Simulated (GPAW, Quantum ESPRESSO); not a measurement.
# Cu K-edge XANES of Cu (Copper, Fm-3m), part 2 of 4

Do two independent programs agree on the Cu K edge of Cu (Copper, Fm-3m)? The same cell and functional are run with XSpectra and with GPAW.

Quantum ESPRESSO 7.5 and GPAW 26.7.0; core-hole supercells, plane-wave PAW PBE.

So far. Step 2 (The field without a hole (Quantum ESPRESSO)): The mesh shows no gap, so the system is treated as a metal and the core electron is put at the Fermi level (neutral cell). Step 3 (Spectrum without a core hole, Cu atom 1 (Quantum …): Main maxima below 30 eV (height): 5.6 eV (0.67), 13.7 eV (1.57), 15.3 eV (1.55), 17.4 eV (1.40), 22.3 eV (1.91) and 26.0 eV (1.69). A K edge sees empty p states on the absorber.

## Step 6: Supercell with XCH, Cu atom 1 (Quantum ESPRESSO)

Level of this step: plane-wave PAW DFT, PBE, scalar-relativistic, self-consistent field (Quantum ESPRESSO).

The holes are 5.7 Å apart. The excited electron is kept in the cell, where it fills the lowest empty states and screens the hole.

Input file scf.in:

```
&control
   calculation='scf', prefix='x', pseudo_dir='../pp', outdir='tmp', tprnfor=.true.
/
&system
   ibrav=0, nat=13, ntyp=2, nbnd=89
   ecutwfc=60, ecutrho=340
   occupations='smearing', smearing='mv', degauss=0.015
/
&electrons
   conv_thr=1.3e-07, electron_maxstep=120
   mixing_beta=0.5
/
ATOMIC_SPECIES
Cu0 1.0 Cu.pbe-dn-kjpaw-1sch.UPF
Cu 1.0 Cu.pbe-dn-kjpaw.UPF
CELL_PARAMETERS angstrom
  -1.80750000 5.42250000 0.00000000
  5.42250000 0.00000000 1.80750000
  0.00000000 -1.80750000 -5.42250000
ATOMIC_POSITIONS crystal
Cu0  0.00000000 0.00000000 0.00000000
Cu   0.38461538 0.46153846 0.15384615
Cu   0.15384615 0.38461538 0.46153846
Cu   0.46153846 0.15384615 0.38461538
Cu   0.76923077 0.92307692 0.30769231
Cu   0.23076923 0.07692308 0.69230769
Cu   0.53846154 0.84615385 0.61538462
Cu   0.07692308 0.69230769 0.23076923
Cu   0.84615385 0.61538462 0.53846154
Cu   0.69230769 0.23076923 0.07692308
Cu   0.30769231 0.76923077 0.92307692
Cu   0.61538462 0.53846154 0.84615385
Cu   0.92307692 0.30769231 0.76923077
K_POINTS automatic
5 5 5 0 0 0
```

Command:

```console
OMP_NUM_THREADS=1 mpirun --oversubscribe --bind-to none -np 4 pw.x -nk 4 -in scf.in > scf.out
```

Numbers of over 12 decimals in the logs are rounded to 6 here.

The log of the run:

```text
     [... banner and references ...]
[banner, memory and clock lines left out]
NOTICE: Bravais lattice has wrong number ( 3) of symmetries - symmetries are disabled
     using ibrav=0 with symmetry is DISCOURAGED, use correct ibrav instead

     G-vector sticks info

     bravais-lattice index     =            0
     lattice parameter (alat)  =      10.8013  a.u.
     unit-cell volume          =    1036.1076 (a.u.)^3
     number of atoms/cell      =           13
     number of atomic types    =            2
     number of electrons       =       144.00
     number of Kohn-Sham states=           89
     kinetic-energy cutoff     =      60.0000  Ry
     charge density cutoff     =     340.0000  Ry
     scf convergence threshold =      1.3E-07
     mixing beta               =       0.5000
     number of iterations used =            8  plain     mixing
     Exchange-correlation= SLA  PW   PBX  PBC
                           (   1   4   3   4   0   0   0)

     celldm(1)=  10.801328  celldm(2)=   0.000000  celldm(3)=   0.000000
     celldm(4)=   0.000000  celldm(5)=   0.000000  celldm(6)=   0.000000

     crystal axes: (cart. coord. in units of alat)
               a(1) = (  -0.316228   0.948683   0.000000 )
               a(2) = (   0.948683   0.000000   0.316228 )
               a(3) = (   0.000000  -0.316228  -0.948683 )

     reciprocal axes: (cart. coord. in units 2 pi/alat)
               b(1) = (  0.121626  1.094635 -0.364878 )
               b(2) = (  1.094635  0.364878 -0.121626 )
               b(3) = (  0.364878  0.121626 -1.094635 )

     PseudoPot. #1 for Cu:     Pseudo is Projector augmented-wave + core cor, Zval = 12.0

[...]
iteration # 12     ecut=    60.00 Ry     beta= 0.50
     Davidson diagonalization with overlap
     ethr =  3.14E-10,  avg # of iterations =  2.0

     End of self-consistent calculation

          k = 0.0000 0.0000-0.0000 (  8133 PWs)   bands (ev):

     3.2067   5.2632   5.2632   5.2691   5.3148   5.3148   7.6635   7.8439
     7.9637   7.9638   8.2214   8.2214   8.2863   8.2991   8.2991   8.3116
     8.5722   8.5722   8.7941   8.8372   8.8373   9.0676   9.0676   9.1554
[...]
12.8431  12.9852  12.9853  13.0446  13.0447  13.2014  18.9722  18.9722
    18.9761  19.1080  19.1479  19.1480  22.7001  22.7694  23.1301  23.1398
    23.1822

     [... bands of 62 further k-points ...]

     the Fermi energy is    12.9450 ev

!    total energy              =   -2776.96075694 Ry
     total all-electron energy =    -42367.170942 Ry
     estimated scf accuracy    <       0.00000012 Ry
     smearing contrib. (-TS)   =      -0.00005723 Ry
     internal energy E=F+TS    =   -2776.96069971 Ry

     The total energy is F=E-TS. E is the sum of the following terms:
     one-electron contribution =    -383.36709497 Ry
     hartree contribution      =     409.53339967 Ry
     xc contribution           =    -583.29561289 Ry
     ewald contribution        =   -1070.76813195 Ry
     one-center paw contrib.   =   -1149.06325958 Ry

     convergence has been achieved in  12 iterations

     Forces acting on atoms (cartesian axes, Ry/au):

     atom    1 type  1   force =     0.00000000    0.00000000   -0.00000000
     atom    2 type  2   force =     0.00401280    0.00361212   -0.00041926
     atom    3 type  2   force =     0.00358454    0.00045543   -0.00402647
[...]
atom   12 type  2   force =    -0.00401280   -0.00361212    0.00041926
     atom   13 type  2   force =     0.00334584    0.00036716    0.00392398

     Total force =     0.018343     Total SCF correction =     0.000380

     XML data file, charge density, pseudopotentials, collected wavefunctions
```

Wall time 6.6 min (4 MPI ranks of Arm Neoverse V2, shared host); peak memory 0.42 GiB.

Energy with the hole: -576434.726 eV, cores included.

## Step 7: Spectrum with XCH, Cu atom 1 (Quantum ESPRESSO)

The Lanczos recursion gives the spectrum without computing empty bands; each polarisation needs a run of its own on the full k mesh. xe0 is set between filled and empty states, and states below it are cut, here at the Fermi level, which holds the excited electron. The file of filecore holds the core orbital, taken from the hole-free data set.

Input file xspectra.in:

```
&input_xspectra
   calculation='xanes_dipole', edge='K'
   prefix='x', outdir='tmp', xiabs=1, xe0=12.945
   xonly_plot=.false., x_save_file='xanes.sav'
   xniter=3000, xcheck_conv=20, xerror=0.005
   xcoordcrys=.false., xepsilon(1)=1, xepsilon(2)=0, xepsilon(3)=0
/
&plot
   xnepoint=212, xemin=-10, xemax=45, terminator=.true., cut_occ_states=.true.
   xgamma=0.78
/
&pseudos
   filecore='../Cu.wfc'
/
&cut_occ
   cut_desmooth=0.1, cut_stepl=0.05, cut_stepu=0.05, cut_ierror=1e-5
/
5 5 5 0 0 0
```

Command:

```console
OMP_NUM_THREADS=1 mpirun --oversubscribe --bind-to none -np 4 xspectra.x -nk 4 -in xspectra.in > xspectra.out
```

The log of the run:

```text
     [... banner and references ...]
Reading input_file

     calculation: xanes_dipole

     xepsilon  [cartesian coordinates]:   1.000000   0.000000   0.000000

     xonly_plot: FALSE
        => complete calculation: Lanczos + spectrum plot

     filecore (core-wavefunction file): ../Cu.wfc

     main plot parameters:
        cut_occ_states: TRUE
        gamma_mode:  constant
        -> using xgamma [eV]:  0.78
        xemin [eV]: -10.00
        xemax [eV]:  45.00
        xnepoint:  212
        xe0 [eV]:  12.945000 (energy zero read in input file)

     WARNING: variable ef_r is obsolete

                      Reading SCF save directory: x.save

     tmp/x.save/

     Exchange-correlation= PBE
                           (   1   4   3   4   0   0   0)

     G-vector sticks info

                           Getting the Fermi energy

     From SCF save directory:
        ehomo [eV]:   13.3014 (highest occupied level)
        elumo [eV]:   13.3346 (lowest occupied level)
        ef    [eV]:   13.3014

     -> ef (in eV) will be written in x_save_file

                           Energy zero of the spectrum

     -> ef will NOT be used as energy zero of the spectrum
       (because xe0 read in input file)

     G-vector sticks info

     bravais-lattice index     =            0
     lattice parameter (alat)  =      10.8013  a.u.
     unit-cell volume          =    1036.1076 (a.u.)^3
     number of atoms/cell      =           13
     number of atomic types    =            2
     number of electrons       =       144.00
     number of Kohn-Sham states=           89
     kinetic-energy cutoff     =      60.0000  Ry
     charge density cutoff     =     340.0000  Ry
     Exchange-correlation= PBE
                           (   1   4   3   4   0   0   0)

     celldm(1)=  10.801328  celldm(2)=   0.000000  celldm(3)=   0.000000
     celldm(4)=   0.000000  celldm(5)=   0.000000  celldm(6)=   0.000000

     crystal axes: (cart. coord. in units of alat)
               a(1) = (  -0.316228   0.948683   0.000000 )
               a(2) = (   0.948683   0.000000   0.316228 )
               a(3) = (   0.000000  -0.316228  -0.948683 )

     reciprocal axes: (cart. coord. in units 2 pi/alat)
               b(1) = (  0.121626  1.094635 -0.364878 )
               b(2) = (  1.094635  0.364878 -0.121626 )
               b(3) = (  0.364878  0.121626 -1.094635 )

     PseudoPot. #1 for Cu:     Pseudo is Projector augmented-wave + core cor, Zval = 12.0

     PseudoPot. #2 for Cu:     Pseudo is Projector augmented-wave + core cor, Zval = 11.0

     atomic species   valence    mass     pseudopotential
     Cu0              12.00     1.00000     Cu( 1.00)
     Cu               11.00     1.00000     Cu( 1.00)

      2 Sym. Ops., with inversion, found

   Cartesian axes

     site n.     atom                  positions (alat units)
         1        Cu0    tau(   1) = (   0.0000000   0.0000000   0.0000000  )
         2        Cu     tau(   2) = (   0.3162278   0.3162278   0.0000000  )
         3        Cu     tau(   3) = (   0.3162278  -0.0000000  -0.3162278  )
         4        Cu     tau(   4) = (  -0.0000000   0.3162278  -0.3162278  )
         5        Cu     tau(   5) = (   0.6324555   0.6324555  -0.0000000  )
         6        Cu     tau(   6) = (   0.0000000   0.0000000  -0.6324555  )
[...]
11        Cu     tau(  11) = (   0.6324555   0.0000000  -0.6324555  )
        12        Cu     tau(  12) = (   0.3162278   0.3162278  -0.6324555  )
        13        Cu     tau(  13) = (   0.0000000   0.6324555  -0.6324555  )

     number of k points=   125  Marzari-Vanderbilt smearing, width (Ry)=  0.0150

     Number of k-points >= 100: set verbosity='high' to print them.

     Dense  grid:   109733 G-vectors     FFT dimensions: (  64,  64,  64)

     Smooth grid:    65251 G-vectors     FFT dimensions: (  54,  54,  54)

     The potential is recalculated from file :
     tmp/x.save/charge-density

     Starting wfcs are  117 atomic wfcs
     Checking if some PAW data can be deallocated...

               Reading core wavefunction file for the absorbing atom

     ../Cu.wfc successfully read

                              Attributing the PAW radii
                     for the absorbing atom [units: Bohr radius]

        PAW proj 1: r_paw(l= 0)= 3.15  (1.5*r_cut)
        PAW proj 2: r_paw(l= 0)= 3.15  (1.5*r_cut)
        PAW proj 3: r_paw(l= 1)= 3.15  (1.5*r_cut)
        PAW proj 4: r_paw(l= 1)= 3.15  (1.5*r_cut)
        PAW proj 5: r_paw(l= 2)= 2.70  (1.5*r_cut)
        PAW proj 6: r_paw(l= 2)= 2.70  (1.5*r_cut)

        NB: The calculation will not necessary use all these r_paw values.
            - For a edge in the electric-dipole approximation,
              only the r_paw(l=1) values are used.
            - For a K edge in the electric-quadrupole approximation,
              only the r_paw(l=2) values are used.

            - For a L2 or L3 edge in the electric-quadrupole approximation,

              all projectors (s, p and d) are used.

                          Starting XANES calculation
                     in the electric dipole approximation

     Method of calculation based on the Lanczos recursion algorithm
        - STEP 1: Construction of a kpoint-dependent Lanczos basis,
          in which the Hamiltonian is tridiagonal (each 'iter'
          corresponds to the calculation of one more Lanczos vector)
        - STEP 2: Calculation of the cross-section as a continued fraction
          averaged over the k-points.

     ... Begin STEP 1 ...

        Radial transition matrix element(s) used in the calculation of the
        initial vector of the Lanczos basis (|tilde{phi}_abs> normalized)
        | For PAW proj. (l=1) #1: radial matrix element =   0.003678366
        | For PAW proj. (l=1) #2: radial matrix element =   0.006998227

NB: the    32 k-point are not all listed below because npool=  4
        |-------------------------------------------------------------
        ! k-point #     1:  ( 0.0000,  0.0000, -0.0000),  0.0160,   1
        |-------------------------------------------------------------
 okvan= T
        |   Norm of the initial Lanczos vector: 0.51639696E-02
        |   Estimated error at iter     20:   1.02532602
        |   Estimated error at iter     40:   0.33247733
        |   Estimated error at iter     60:   0.21888883
        |   Estimated error at iter     80:   0.16780742
        |   Estimated error at iter    100:   0.19529826
[...]
!   => CONVERGED at iter    220 with error=  0.00066400
        |-------------------------------------------------------------
        ! k-point #     2:  ( 0.0730,  0.0243, -0.2189),  0.0160,   1
        |-------------------------------------------------------------
 okvan= T
        |   Norm of the initial Lanczos vector: 0.51639707E-02
[...]
!   => CONVERGED at iter    340 with error=  0.00282293
        |-------------------------------------------------------------
     [... 29 further k-points ...]
        ! k-point #    32:  ( 0.3162,  0.3162, -0.3162),  0.0160,   1
        |-------------------------------------------------------------
 okvan= T
        |   Norm of the initial Lanczos vector: 0.51639733E-02
[...]
|   Estimated error at iter    220:   0.01561749
        |   Estimated error at iter    240:   0.01435622
        |   Estimated error at iter    260:   0.00613287
        !   => CONVERGED at iter    280 with error=  0.00332493

     Results of STEP 1 successfully written in x_save_file
     x_save_file name:
     ->  xanes.sav
     x_save_file version:  2

     ... End STEP 1 ...

     ... Begin STEP 2 ...

     The spectrum is calculated using the following parameters:
        xe0 [eV]:   12.9450
        the occupied states are elimintate from the spectrum
        xemin [eV]: -10.00
        xemax [eV]:  45.00
        xnepoint:  212
        constant broadening parameter [eV]:    0.780
        Core level energy [eV]:  -8979.
         (from electron binding energy of neutral atoms in X-ray data booklet)

     Cross-section successfully written in xanes.dat

     ... End STEP 2 ...

                                END JOB XSpectra
```

The job ended after 1.8 min (4 MPI ranks; peak memory 0.18 GiB).

The Cu K spectrum, Cu atom 1, excited-electron core hole (neutral cell) (energy from the energy zero of the input (xe0, at the border of filled and empty states); intensity scaled to a mean of 1 over the first 20 eV; the points at xe0, where the cut of filled states can leave a spike, are interpolated):

```csv
E (eV),intensity
-2.0,0.09
-1.5,0.11
-1.0,0.15
-0.5,0.22
0.0,0.32
0.5,0.42
1.0,0.49
1.5,0.54
2.0,0.55
2.5,0.54
3.0,0.53
3.5,0.53
4.0,0.56
4.5,0.59
5.0,0.62
5.5,0.66
6.0,0.70
6.5,0.73
7.0,0.75
7.5,0.77
8.0,0.85
8.5,0.95
9.0,1.04
9.5,1.08
10.0,1.07
10.5,1.13
11.0,1.26
11.5,1.41
12.0,1.50
12.5,1.52
13.0,1.47
13.5,1.41
14.0,1.42
14.5,1.45
15.0,1.46
15.5,1.41
16.0,1.32
16.5,1.22
17.0,1.14
17.5,1.13
18.0,1.19
18.5,1.23
19.0,1.23
19.5,1.25
20.0,1.28
20.5,1.35
21.0,1.46
21.5,1.58
22.0,1.62
22.5,1.61
23.0,1.56
23.5,1.46
24.0,1.40
24.5,1.36
25.0,1.28
25.5,1.22
26.0,1.22
26.5,1.25
27.0,1.24
27.5,1.17
28.0,1.10
28.5,1.06
29.0,1.04
29.5,1.03
30.0,1.03
30.5,1.05
31.0,1.07
31.5,1.08
32.0,1.10
```

Main maxima below 30 eV (height): 12.4 eV (1.52), 14.8 eV (1.46), 22.1 eV (1.62) and 26.8 eV (1.25). 

The total-energy difference is 9014.10 eV. One term is added: -29.93 eV, since the hole is spin-paired here and a spin-polarised one costs that much less in the free atom (computed apart). The photon energy is then 8984.17 eV. The tabulated edge of the element is 8979 eV. The functional leaves an error of a few eV in such absolute values.

## Step 8: Quadrupole spectrum with XCH, Cu atom 1 (Quantum ESPRESSO)

Pre-edge features of transition metals can come from s→d transitions, which the dipole operator misses, so the quadrupole term is computed on the same field.

Changed against the first core-hole run: operator from dipole to quadrupole.

Input file xspectra.in:

```
&input_xspectra
   calculation='xanes_quadrupole', edge='K'
   prefix='x', outdir='tmp', xiabs=1, xe0=12.945
   xonly_plot=.false., x_save_file='xanes.sav'
   xniter=3000, xcheck_conv=20, xerror=0.005
   xcoordcrys=.false., xepsilon(1)=1, xepsilon(2)=0, xepsilon(3)=0
   xkvec(1)=0, xkvec(2)=1, xkvec(3)=0
/
&plot
   xnepoint=116, xemin=-8, xemax=22, terminator=.true., cut_occ_states=.true.
   xgamma=0.78
/
&pseudos
   filecore='../Cu.wfc'
/
&cut_occ
   cut_desmooth=0.1, cut_stepl=0.05, cut_stepu=0.05, cut_ierror=1e-5
/
5 5 5 0 0 0
```

The log of the run:

```text
     [... banner and references ...]
Reading input_file

     calculation: xanes_qyadrupole

     xepsilon  [cartesian coordinates]:   1.000000   0.000000   0.000000

     xonly_plot: FALSE
        => complete calculation: Lanczos + spectrum plot

     filecore (core-wavefunction file): ../Cu.wfc

     main plot parameters:
        cut_occ_states: TRUE
        gamma_mode:  constant
        -> using xgamma [eV]:  0.78
        xemin [eV]:  -8.00
        xemax [eV]:  22.00
        xnepoint:  116
        xe0 [eV]:  12.945000 (energy zero read in input file)

[...]
Results of STEP 1 successfully written in x_save_file
     x_save_file name:
     ->  xanes.sav
     x_save_file version:  2

     ... End STEP 1 ...

     ... Begin STEP 2 ...

     The spectrum is calculated using the following parameters:
        xe0 [eV]:   12.9450
        the occupied states are elimintate from the spectrum
        xemin [eV]:  -8.00
        xemax [eV]:  22.00
        xnepoint:  116
        constant broadening parameter [eV]:    0.780
        Core level energy [eV]:  -8979.
         (from electron binding energy of neutral atoms in X-ray data booklet)

     Cross-section successfully written in xanes.dat

     ... End STEP 2 ...

                                END JOB XSpectra
```

The job ended after 96 s (4 MPI ranks; peak memory 0.18 GiB; 6.4 min of CPU time).

Dipole and quadrupole parts on one scale (eps x, k y):

```csv
E (eV),dipole,quadrupole × 20
-3.0,0.06,0.00
-2.0,0.09,0.00
-1.0,0.15,0.01
0.0,0.32,0.03
1.0,0.49,0.02
2.0,0.55,0.02
3.0,0.53,0.03
4.0,0.56,0.04
5.0,0.62,0.04
6.0,0.70,0.04
7.0,0.75,0.03
8.0,0.85,0.03
9.0,1.04,0.03
10.0,1.07,0.03
11.0,1.26,0.03
12.0,1.50,0.03
13.0,1.47,0.03
14.0,1.42,0.03
15.0,1.46,0.03
16.0,1.32,0.03
17.0,1.14,0.03
18.0,1.19,0.03
19.0,1.23,0.04
20.0,1.28,0.04
21.0,1.46,0.04
22.0,1.62,0.03
```

## Step 9: The field without a hole (GPAW)

The second program starts from its own ground state, on the same cell and functional.

Input file scf.py:

```python
import numpy as np
from ase import Atoms
from ase.parallel import parprint, paropen
from gpaw import GPAW, PW, FermiDirac, Mixer, MixerDif, setup_paths
from gpaw.test import gen
setup_paths.insert(0, '.')
gen('Cu', name='nch1s', xcname='PBE', corehole=(1, 0, 0), write_xml=True)
from gpaw.mpi import world
world.barrier()

atoms = Atoms('Cu',
    cell=[[0, 1.8075, 1.8075],
     [1.8075, 0, 1.8075],
     [1.8075, 1.8075, 0]],
    scaled_positions=[[0, 0, 0]],
    pbc=True)
atoms.calc = calc = GPAW(legacy_gpaw=True, mode=PW(500), xc='PBE', setups={0: 'nch1s'},
    kpts={'size': (12, 12, 12), 'gamma': True}, occupations=FermiDirac(0.05),
    charge=0, mixer=Mixer(0.1, 5, 50), maxiter=150,
    convergence={'density': 0.0001}, txt='scf.txt')
energy = atoms.get_potential_energy() + calc.get_reference_energy()
ef = calc.get_fermi_level()
out = dict(energy=energy, fermi=ef, forces=atoms.get_forces().tolist())
parprint(f'all-electron energy {energy:.4f} eV, Fermi level {ef:.4f} eV')
ev = np.array([[calc.get_eigenvalues(k, s) for k in range(len(calc.get_ibz_k_points()))] for s in range(calc.get_number_of_spins())])
out['homo'], out['lumo'], out['counts'] = ev[ev < ef].max(), ev[ev > ef].min(), sorted(set((ev < ef).sum((0, 2)).tolist()))
out['filled'] = (ev[:, 0] < ef).sum(1).tolist()
import json
with paropen('out.json', 'w') as f:
    json.dump(out, f)
```

Command:

```console
OMP_NUM_THREADS=1 mpirun -n 4 gpaw python scf.py
```

The log of the run:

```text
Input parameters:
  convergence: {density: 0.0001}
  kpts: {gamma: True,
         size: (12, 12, 12)}
  maxiter: 150
  mixer: {backend: pulay,
          beta: 0.1,
          method: separate,
          nmaxold: 5,
          weight: 50}
  mode: {ecut: 500.0,
         name: pw}
  occupations: {fixmagmom: False,
                name: fermi-dirac,
                width: 0.05}
  setups: {0: nch1s}
  xc: PBE

Initialize ...

[...]
*s    :     0.830641
4p(0) :    -0.025646     1.001365
*p    :     0.974354
3d(10):    -0.185175     0.276023
*d    :     0.814825
--------------------------------

Diagonalizing with gridspacing h=0.050

state   all-electron     PAW
-------------------------------
4s:      -0.169359    -0.169444
4p:      -0.025646    -0.025509
3d:      -0.185175    -0.185614
*f:                    0.070264
-------------------------------
all-electron energy -45025.1118 eV, Fermi level 7.9670 eV
[key lines of the parts left out:]
Converged after 9 iterations.
Dipole moment: (0.000000, 0.000000, -0.000000) |e|*Ang
Free energy:     -3.660617
Fermi level: 7.96705
```

The mesh shows no gap, so the system is treated as a metal and the core electron is put at the Fermi level (neutral cell).

(Continued in part 3 of 4.)

[Banner, clock and machine lines of the logs are left out without a mark of their own.]

[Logs are printed without paths, hosts, clocks, repeated set-up lines and the standing remarks that a program may print on its own settings, such as how far it seeks lower states.]

[Hosts, paths, dates, database ids (printed as entryN), source tags and the programs' standing remarks are cut or masked in the printed files.]

[Lists of maxima count a maximum above −3 eV only where it reaches 4 % of the highest in the window and stands out from its surroundings by 2 % of it (1.5 % where it reaches 55 %); shoulders and weaker maxima are passed over, and of the rest the first, up to two pre-edge ones and the few strongest are named.]
